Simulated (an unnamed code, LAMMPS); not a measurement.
# Li+ TFSI- in tetrahydrofuran and diglyme at 350 K (88 atoms): cheaper and dearer calculations compared, part 2 of 4

One fixed geometry of Li+ TFSI- in tetrahydrofuran and diglyme at 350 K (88 atoms) is solved on a ladder of settings. A setting counts as converged where the r.m.s. difference of forces stays under 1 % of the r.m.s. force.

unnamed code; Kohn-Sham DFT, PBE+D3(BJ), PAW (set soft_2), plane waves.

The cell: 22 C, 12 O, 44 H, 1 N, 2 S, 6 F and 1 Li. The network of contacts between molecules at the start is that of the classical potential that made the cell. The density was typed from a rule of thumb and may lie off the real one at this temperature. Only the Γ point is sampled in the main run, in a cell whose shortest periodic width is 10 Å.

So far. Step 4 (RPW86 exchange with PBE correlation+rVV10): Forces differ from the reference by 136 meV/Å r.m.s., 14 % of their size; the pressure by +0.70 GPa and the gap by -0.16 eV. It took 17 s and 11 cycles; the reference's time can't be set against it, since the two runs asked for unlike analyses.

## Step 5: K-mesh 2×2×2

Large cells are often run on few k-points; this run checks whether the reference had enough.

This step: Kohn-Sham DFT, PBE+D3(BJ), PAW (set soft_2), plane waves (unnamed code).

input.yaml reads:

```yaml
crystal:
  lattice:
    - [9.98506, 0.0, 0.0]
    - [0.0, 9.98506, 0.0]
    - [0.0, 0.0, 9.98506]
  atoms:
    [... the 88 atom lines of step 3 ...]
kpoints:
  mp_grid: { grid: [2, 2, 2] }
hamiltonian:
  xc: pbe
  dispersion: d3bj
scf:
  occupations: { method: fixed }
output:
  forces: true
  stress: true
  populations: true
  dos:
    method: { smearing: { sigma: 0.08 } }
    de: 0.1
    projected: { site_lists: { C: [C], F: [F], H: [H], Li: [Li], "N": ["N"] } }
  eigenvalues: true
```

Started as:

```bash
dft run input.yaml --threads 4 --pin off --max-ram 8192MiB --backend cpu --events-out ev --progress --plain --runs-dir out
```

What it wrote:

```text
[...]
Crystal: 88 atoms, lattice volume = 995.525 Å³
Basis set: ecut = 420 eV, 19549 PW (Γ), exchange–correlation on 144×144×144 points (8 copies of the dense FFT grid, shifted against one another)
Bands: 221, of which v1, the nominal top of the filled ones, is band 133 counted from 1 (132 counted from 0)
Symmetry: 1 space group operations
[...]
k-points: 8
[...]
SCF iter   1: F=—  HF=-20266.559672 eV  |F-HF|=—  |Δ(HF+E_count)|=         —  Δρ=6.36e-3  dr2=7.42e-1  ethr=1.77e-3  ⟨swp⟩=4.6  Hψ=6741  notcnv=0  defer=675
[...]
SCF iter   9: F=—  HF=-20266.295027 eV  |F-HF|=—  |Δ(HF+E_count)|=   4.22e-7  Δρ=7.24e-6  dr2=4.92e-7  ethr=2.00e-9  ⟨swp⟩=2.4  Hψ=2121  notcnv=0  defer=669
SCF iter  10: F=-20266.295027 eV  HF=-20266.295027 eV  |F-HF|=1.30e-8  |Δ(HF+E_count)|=   4.70e-8  Δρ=2.70e-6  dr2=6.78e-8  ethr=3.76e-11  ⟨swp⟩=16.8  Hψ=12767  notcnv=0
SCF 1 converged in 10 iterations: F = -20266.295027 eV  dr2 = 6.78e-8
[...]
SCF converged after 10 iterations
Free energy (F): -20266.295027 eV
[...]
Internal energy: -20266.295027 eV  (E = F + TS)
E sigma→0 (E₀):  -20266.295027 eV
Fermi energy:    -0.185365 eV
[...]
Σ components = -20266.295027   (vs F -20266.295027, Δ=0.00e0)
--- Forces (eV/Å), atoms counted from 1 ---
  atom   1  C      0.61529804    -0.51571608     4.44913911
  atom   2  O     -1.39960601     1.75681254    -1.04316824
  atom   3  C     -0.41130969     0.46253834    -0.24619240
  atom   4  C      0.98823412    -1.54129454    -2.21602001
[...]
atom  88  Li     0.24820170    -0.42264732    -0.17311267
  max |Σ_I F_I| component: 9.12e-5 eV/Å
--- Stress (GPa, compression-positive) ---
        0.553941      -0.859784       0.183530
       -0.859784       2.787158       0.979422
        0.183530       0.979422       1.215049
  P = ⅓ Tr σ = 1.5187 GPa (15.187 kbar)
--- Band table (eV; the first three rows and the last of 8) ---
[...]
--- Löwdin populations: 88 sites ---
  site symbol       q [e]
     0      C      4.2504
     1      O      6.3842
     2      C      4.0382
[...]
87     Li      2.2505
  spilling = 0.014351 (of n_electrons = 266.000000)
```

Run time: 65 s. Hardware: 4 threads of Arm Neoverse V2, shared host; peak memory 4.8 GiB; 4.3 min of CPU time.

Forces differ from the reference by 3.2 meV/Å r.m.s., 0.34 % of their size, within a tolerance of 1 %; the energy by +0.35 meV/atom. It took 65 s and 10 cycles; the reference's time can't be set against it, since the two runs asked for unlike analyses.

## Step 6: Own harder PAW set (1050 eV)

Another set of potentials is tried, to see how much of the result hangs on them. Both sets freeze the same number of core electrons. Besides, the cutoff goes from 420 to 1050 eV.

This step: Kohn-Sham DFT, PBE+D3(BJ), PAW (dft set), plane waves (unnamed code).

input.yaml, the sections that differ from step 5:

```yaml
kpoints:
  mp_grid: { grid: [1, 1, 1] }
hamiltonian:
  xc: pbe
  dispersion: d3bj
  pseudopotentials: { kind: paw, source: dft }
output:
  forces: true
  stress: true
  populations: true
  dos:
    method: { smearing: { sigma: 0.1 } }
    de: 0.1
    projected: { site_lists: { C: [C], F: [F], H: [H], Li: [Li], "N": ["N"] } }
  eigenvalues: true
# crystal, scf: as in step 5
```

What it wrote:

```text
[...]
Crystal: 88 atoms, lattice volume = 995.525 Å³
Basis set: ecut = 1050 eV, 76813 PW (Γ), exchange–correlation on 240×240×240 points (8 copies of the dense FFT grid, shifted against one another)
Bands: 221, of which v1, the nominal top of the filled ones, is band 133 counted from 1 (132 counted from 0)
Symmetry: 1 space group operations
[...]
k-points: 1
[...]
SCF iter   1: F=—  HF=-20386.535237 eV  |F-HF|=—  |Δ(HF+E_count)|=         —  Δρ=2.74e-1  dr2=1.89e3  ethr=3.10e-3  ⟨swp⟩=5.0  Hψ=942  notcnv=0  defer=79
[...]
SCF iter  15: F=—  HF=-20266.495597 eV  |F-HF|=—  |Δ(HF+E_count)|=   3.05e-7  Δρ=6.84e-6  dr2=4.06e-7  ethr=6.96e-10  ⟨swp⟩=3.0  Hψ=275  notcnv=0  defer=86
SCF iter  16: F=-20266.495597 eV  HF=-20266.495597 eV  |F-HF|=3.35e-10  |Δ(HF+E_count)|=   5.05e-8  Δρ=1.69e-6  dr2=3.02e-8  ethr=3.76e-11  ⟨swp⟩=25.0  Hψ=2651  notcnv=0
SCF 1 converged in 16 iterations: F = -20266.495597 eV  dr2 = 3.02e-8
[...]
SCF converged after 16 iterations
Free energy (F): -20266.495597 eV
[...]
Internal energy: -20266.495597 eV  (E = F + TS)
E sigma→0 (E₀):  -20266.495597 eV
Fermi energy:    -0.188742 eV
[...]
Σ components = -20266.495597   (vs F -20266.495597, Δ=0.00e0)
--- Forces (eV/Å), atoms counted from 1 ---
  atom   1  C      0.59336032    -0.50719951     4.42745715
  atom   2  O     -1.40799907     1.76107045    -1.03123347
  atom   3  C     -0.39257592     0.45908165    -0.25697183
  atom   4  C      1.00193374    -1.52247064    -2.22536845
[...]
atom  88  Li     0.24700812    -0.42303911    -0.17206855
  max |Σ_I F_I| component: 9.86e-5 eV/Å
--- Stress (GPa, compression-positive) ---
        0.586449      -0.871470       0.187242
       -0.871470       2.811556       0.973767
        0.187242       0.973767       1.219632
  P = ⅓ Tr σ = 1.5392 GPa (15.392 kbar)
--- Band table (eV) ---
[...]
--- Löwdin populations: 88 sites ---
  site symbol       q [e]
     0      C      4.2253
     1      O      6.3934
     2      C      4.0209
[...]
87     Li      2.2513
  spilling = 0.014431 (of n_electrons = 266.000000)
```

Wall time 50 s (4 threads); peak memory 3.8 GiB.

Keys that differ from the reference: hamiltonian.pseudopotentials.kind = "paw" and hamiltonian.pseudopotentials.source = "dft".

Forces differ from the reference by 9.4 meV/Å r.m.s., 0.99 % of their size; the gap by +0.0064 eV. It took 50 s and 16 cycles; the reference's time can't be set against it, since the two runs asked for unlike analyses.

## Step 7: Support functions medium

With localised support functions most steps grow linearly with size, though the diagonalisation grows faster unless the density matrix is cut; this run measures error and cost at this size. Besides, the program derives a nominal cutoff of 631 eV for this run, against the reference's 420.

This step: Kohn-Sham DFT, PBE+D3(BJ), PAW (set soft_2), localised support functions (medium) (unnamed code).

input.yaml, the sections that differ from step 6:

```yaml
hamiltonian:
  xc: pbe
  dispersion: d3bj
scf:
  occupations: { method: fixed }
  eigensolver: { kind: { support_functions: { accuracy: medium } } }
  max_iter: 150
output:
  forces: true
  stress: true
  populations: true
  dos:
    method: { smearing: { sigma: 0.15 } }
    de: 0.1
    projected: { site_lists: { C: [C], F: [F], H: [H], Li: [Li], "N": ["N"] } }
  eigenvalues: true
# crystal, kpoints: as in step 6
```

What it wrote:

```text
Warning: scf.eigensolver.kind.support_functions: disabling space-group detection — the functions' gradient is summed over unrotated k-points, so no spatial operation reduces the k-mesh or symmetrises the density; time reversal is kept, so that k and −k are solved as one point where they differ and the mesh holds both, and exact exchange and, on two spinor components, a DFT+U term hold to it where the run has them: [...]
Warning: basis.ecutwfc = 631 eV, auto-derived: no grid that the accuracy of the support functions lays serves the files at the lower one that their records recommend; a deck with other species or settings can derive another value
settings of this run that can trade accuracy for cost: scf.eigensolver.kind.support_functions [...]
[...]
Crystal: 88 atoms, lattice volume = 995.525 Å³
Basis set: ecut = 631 eV, 35825 PW (Γ), exchange–correlation on 180×180×180 points (8 copies of the dense FFT grid, shifted against one another)
Bands: 160, of which v1, the nominal top of the filled ones, is band 133 counted from 1 (132 counted from 0)
Symmetry: 1 space group operations
k-points: 1
[...]
SCF iter   1: F=—  HF=-20340.008400 eV  |F-HF|=—  |Δ(HF+E_count)|=         —  Δρ=2.07e-1  dr2=9.98e2  ethr=1.00e-1
[...]
SCF iter  15: F=—  HF=-20266.687649 eV  |F-HF|=—  |Δ(HF+E_count)|=   2.34e-3  Δρ=1.47e-5  dr2=3.46e-6  ethr=5.55e-9  κ⁻¹=6.7e-5(r=7)
SCF iter  16: F=-20266.688565 eV  HF=-20266.688565 eV  |F-HF|=5.41e-7  |Δ(HF+E_count)|=   9.16e-4  Δρ=7.90e-6  dr2=1.20e-6  ethr=1.30e-9
SCF 1 converged in 16 iterations: F = -20266.702368 eV  dr2 = 1.20e-6
[...]
output.dos: on the support functions the solved levels are converged up to 5.928 eV from the Fermi level, so that the curves end at 5.088 eV, below the run's highest bands: a larger scf.n_extra_bands or scf.max_iter (beside forces or a stress its default or more) can extend them
SCF converged after 16 iterations
Stability not checked: this state was not tested for a lower state beside it, because the mixer in use, unlike msr1, does not test its closes by its own steps (another_mixer; see scf.mixing.algorithm and scf.lower_state_search)
Free energy (F): -20266.702368 eV
[...]
Internal energy: -20266.702368 eV  (E = F + TS)
E sigma→0 (E₀):  -20266.702368 eV
Fermi energy:    -0.185264 eV
[...]
Σ components = -20266.702368   (vs F -20266.702368, Δ=0.00e0)
--- Forces (eV/Å), atoms counted from 1 ---
  atom   1  C      0.60366794    -0.51052539     4.44331074
  atom   2  O     -1.39502152     1.75917334    -1.04709079
  atom   3  C     -0.41303726     0.47185538    -0.25169755
  atom   4  C      0.99833324    -1.54517043    -2.21752833
[...]
atom  88  Li     0.24806548    -0.42225484    -0.17173112
  max |Σ_I F_I| component: 2.54e-3 eV/Å
--- Stress (GPa, compression-positive) ---
        0.521681      -0.859746       0.183622
       -0.859747       2.761600       0.973586
        0.183621       0.973587       1.184377
  P = ⅓ Tr σ = 1.4892 GPa (14.892 kbar)
--- Band table (eV) ---
[...]
--- Löwdin populations: 88 sites ---
  site symbol       q [e]
     0      C      4.2504
     1      O      6.3835
     2      C      4.0383
[...]
87     Li      2.2516
  spilling = 0.014367 (of n_electrons = 266.000000)
[...]
```

Elapsed: 2 min, on 4 threads; peak memory 2.5 GiB; 7.8 min of CPU time.

The program notes that the band table was not solved further than the SCF left it and it switched symmetry off.

Keys that differ from the reference: support_functions.accuracy = "medium" and scf.max_iter = 150.

Forces differ from the reference by 5.4 meV/Å r.m.s., 0.57 % of their size, within a tolerance of 1 %; the energy by -4.3 meV/atom and the pressure by -0.031 GPa. It took 2 min and 16 cycles; the reference's time can't be set against it, since the two runs asked for unlike analyses.

## Step 8: Cutoff 500 eV

The basis is enlarged, to see how much basis error the reference still holds. It goes from 420 to 500 eV.

This step: Kohn-Sham DFT, PBE+D3(BJ), PAW (set soft_2), plane waves (unnamed code).

Edit input.yaml of step 7 so:

```diff
@@ -14,4 +14,2 @@
   occupations: { method: fixed }
-  eigensolver: { kind: { support_functions: { accuracy: medium } } }
-  max_iter: 150
 output:
@@ -25 +23,3 @@
   eigenvalues: true
+basis:
+  ecutwfc: "500 eV"
```

What it wrote:

```text
[...]
Crystal: 88 atoms, lattice volume = 995.525 Å³
Basis set: ecut = 500 eV, 25341 PW (Γ), exchange–correlation on 150×150×150 points (8 copies of the dense FFT grid, shifted against one another)
Bands: 221, of which v1, the nominal top of the filled ones, is band 133 counted from 1 (132 counted from 0)
Symmetry: 1 space group operations
[...]
k-points: 1
[...]
SCF iter   1: F=—  HF=-20266.835169 eV  |F-HF|=—  |Δ(HF+E_count)|=         —  Δρ=6.46e-3  dr2=7.43e-1  ethr=1.77e-3  ⟨swp⟩=5.0  Hψ=841  notcnv=0  defer=86
[...]
SCF iter   9: F=—  HF=-20266.569918 eV  |F-HF|=—  |Δ(HF+E_count)|=   4.95e-7  Δρ=6.69e-6  dr2=4.19e-7  ethr=1.86e-9  ⟨swp⟩=2.0  Hψ=269  notcnv=0  defer=85
SCF iter  10: F=-20266.569918 eV  HF=-20266.569918 eV  |F-HF|=1.57e-8  |Δ(HF+E_count)|=   4.94e-8  Δρ=2.63e-6  dr2=6.42e-8  ethr=3.76e-11  ⟨swp⟩=20.0  Hψ=1533  notcnv=0
SCF 1 converged in 10 iterations: F = -20266.569918 eV  dr2 = 6.42e-8
[...]
SCF converged after 10 iterations
Free energy (F): -20266.569918 eV
[...]
Internal energy: -20266.569918 eV  (E = F + TS)
E sigma→0 (E₀):  -20266.569918 eV
Fermi energy:    -0.185444 eV
[...]
Σ components = -20266.569918   (vs F -20266.569918, Δ=0.00e0)
--- Forces (eV/Å), atoms counted from 1 ---
  atom   1  C      0.60310621    -0.50982387     4.44237386
  atom   2  O     -1.39521074     1.75836566    -1.04556951
  atom   3  C     -0.41258069     0.47109603    -0.25195469
  atom   4  C      0.99805028    -1.54377973    -2.21759231
[...]
atom  88  Li     0.24825030    -0.42219652    -0.17154327
  max |Σ_I F_I| component: 6.11e-5 eV/Å
--- Stress (GPa, compression-positive) ---
        0.536965      -0.861119       0.183909
       -0.861119       2.773824       0.973657
        0.183909       0.973658       1.195738
  P = ⅓ Tr σ = 1.5022 GPa (15.022 kbar)
--- Band table (eV) ---
[...]
--- Löwdin populations: 88 sites ---
  site symbol       q [e]
     0      C      4.2504
     1      O      6.3834
     2      C      4.0383
[...]
87     Li      2.2517
  spilling = 0.014371 (of n_electrons = 266.000000)
```

Run time: 10 s. Hardware: 4 threads; peak memory 1.3 GiB; 39 s of CPU time.

Forces differ from the reference by 4.3 meV/Å r.m.s., 0.45 % of their size, within a tolerance of 1 %; the energy by -2.8 meV/atom.

## Step 9: Support functions high

With localised support functions most steps grow linearly with size, though the diagonalisation grows faster unless the density matrix is cut; this run measures error and cost at this size.

This step: Kohn-Sham DFT, PBE+D3(BJ), PAW (set soft_2), localised support functions (high) (unnamed code).

input.yaml, the sections that differ from step 8:

```yaml
scf:
  occupations: { method: fixed }
  eigensolver: { kind: { support_functions: { accuracy: high } } }
  max_iter: 150
output:
  forces: true
  stress: true
  populations: true
  dos:
    method: { smearing: { sigma: 0.1 } }
    de: 0.1
    projected: { site_lists: { C: [C], F: [F], H: [H], Li: [Li], "N": ["N"] } }
  eigenvalues: true
# crystal, kpoints, hamiltonian: as in step 8
# basis: removed
```

What it wrote:

```text
Warning: scf.eigensolver.kind.support_functions: disabling space-group detection — the functions' gradient is summed over unrotated k-points, so no spatial operation reduces the k-mesh or symmetrises the density; time reversal is kept, so that k and −k are solved as one point where they differ and the mesh holds both, and exact exchange and, on two spinor components, a DFT+U term hold to it where the run has them: [...]
Warning: basis.ecutwfc = 795 eV, auto-derived: no grid that the accuracy of the support functions lays serves the files at the lower one that their records recommend; a deck with other species or settings can derive another value
settings of this run that can trade accuracy for cost: scf.eigensolver.kind.support_functions [...]
Engine: dft, aarch64-unknown-linux-gnu
Pseudopotentials: kind: paw
Pseudopotential: C, paw, valence charge 4, recommended cutoff 420 eV (normal), C.paw
Pseudopotential: O, paw, valence charge 6, recommended cutoff 420 eV (normal), O.paw
Pseudopotential: H, paw, valence charge 1, recommended cutoff 420 eV (normal), H.paw
Pseudopotential: N, paw, valence charge 5, recommended cutoff 420 eV (normal), N.paw
Pseudopotential: S, paw, valence charge 6, recommended cutoff 420 eV (normal), S.paw
Pseudopotential: F, paw, valence charge 7, recommended cutoff 420 eV (normal), F.paw
Pseudopotential: Li, paw, valence charge 3, recommended cutoff 420 eV (normal), Li.paw
[... 5 lines on functional and potentials left out ...]
Error: memory limit exceeded: the `scf loop` phase needs 8.75 GiB against the run's memory maximum of 8.00 GiB; largest carriers: support functions 5.90 GiB, kept support functions 0.96 GiB, density mixer 0.51 GiB, ion tables 0.49 GiB, unmodelled-tail allowance 0.36 GiB; [...]
with nothing else changed it takes a maximum of at least 8.75 GiB, with nothing to spare, and 9.63 GiB leaves up to a tenth: --max-ram 9.63GiB where that set the maximum, else more of the term that did, and with no share typed, where 9.63 GiB is over 0.88 of the host's memory or its container's limit, [...]
```

Run time: 7.7 s. Hardware: 4 threads; peak memory 0.57 GiB.

The run ended with an error.

The program's message: “Error: memory limit exceeded: the `scf loop` phase needs 8.75 GiB against the run's memory maximum of 8.00 GiB; largest carriers: support functions 5.90 GiB, kept support functions 0.96 GiB, density m …”

The refusal is over memory: the job needs 8.75 GiB where 8.00 GiB were allowed.

## Step 10: Support functions high

After the refusal for memory the run is tried again with basis.xc_grid typed, in the hope of saving memory. Against the reference, the basis becomes support functions and the exchange-correlation grid changes.

Edit input.yaml of step 9 so:

```diff
@@ -25 +25,3 @@
   eigenvalues: true
+basis:
+  xc_grid: 1
```

What it wrote:

```text
Warning: scf.eigensolver.kind.support_functions: disabling space-group detection — the functions' gradient is summed over unrotated k-points, so no spatial operation reduces the k-mesh or symmetrises the density; time reversal is kept, so that k and −k are solved as one point where they differ and the mesh holds both, and exact exchange and, on two spinor components, a DFT+U term hold to it where the run has them: [...]
Warning: basis.ecutwfc = 795 eV, auto-derived: no grid that the accuracy of the support functions lays serves the files at the lower one that their records recommend; a deck with other species or settings can derive another value
Warning: support functions under the default level of basis.xc_grid: at basis.xc_grid: 1 exchange and correlation are summed on fewer points, where forces can miss the bounds of the functions' level; take no difference of energies between a run at 1 and one at another level, and run at basis.xc_grid: [...]
settings of this run that can trade accuracy for cost: scf.eigensolver.kind.support_functions [...]
Engine: dft, aarch64-unknown-linux-gnu
Pseudopotentials: kind: paw
Pseudopotential: C, paw, valence charge 4, recommended cutoff 420 eV (normal), C.paw
Pseudopotential: O, paw, valence charge 6, recommended cutoff 420 eV (normal), O.paw
Pseudopotential: H, paw, valence charge 1, recommended cutoff 420 eV (normal), H.paw
Pseudopotential: N, paw, valence charge 5, recommended cutoff 420 eV (normal), N.paw
Pseudopotential: S, paw, valence charge 6, recommended cutoff 420 eV (normal), S.paw
Pseudopotential: F, paw, valence charge 7, recommended cutoff 420 eV (normal), F.paw
Pseudopotential: Li, paw, valence charge 3, recommended cutoff 420 eV (normal), Li.paw
[... 5 lines on functional and potentials left out ...]
Error: memory limit exceeded: the `scf loop` phase needs 8.71 GiB against the run's memory maximum of 8.00 GiB; largest carriers: support functions 5.90 GiB, kept support functions 0.96 GiB, density mixer 0.51 GiB, unmodelled-tail allowance 0.36 GiB, ion tables 0.34 GiB; [...]
with nothing else changed it takes a maximum of at least 8.71 GiB, with nothing to spare, and 9.58 GiB leaves up to a tenth: --max-ram 9.58GiB where that set the maximum, else more of the term that did, and with no share typed, where 9.58 GiB is over 0.88 of the host's memory or its container's limit, [...]
```

It took 7.8 s on 4 threads; peak memory 0.57 GiB.

The run ended with an error.

The program's message: “Error: memory limit exceeded: the `scf loop` phase needs 8.71 GiB against the run's memory maximum of 8.00 GiB; largest carriers: support functions 5.90 GiB, kept support functions 0.96 GiB, density m …”

The refusal is over memory: the job needs 8.71 GiB where 8.00 GiB were allowed.

(Continued in part 3 of 4.)

[Logs are printed without paths, hosts, clocks, repeated set-up lines and the standing remarks that a program may print on its own settings, such as how far it seeks lower states.]

[Hosts, paths, dates, database ids (printed as entryN), source tags and the programs' standing remarks are cut or masked in the printed files.]
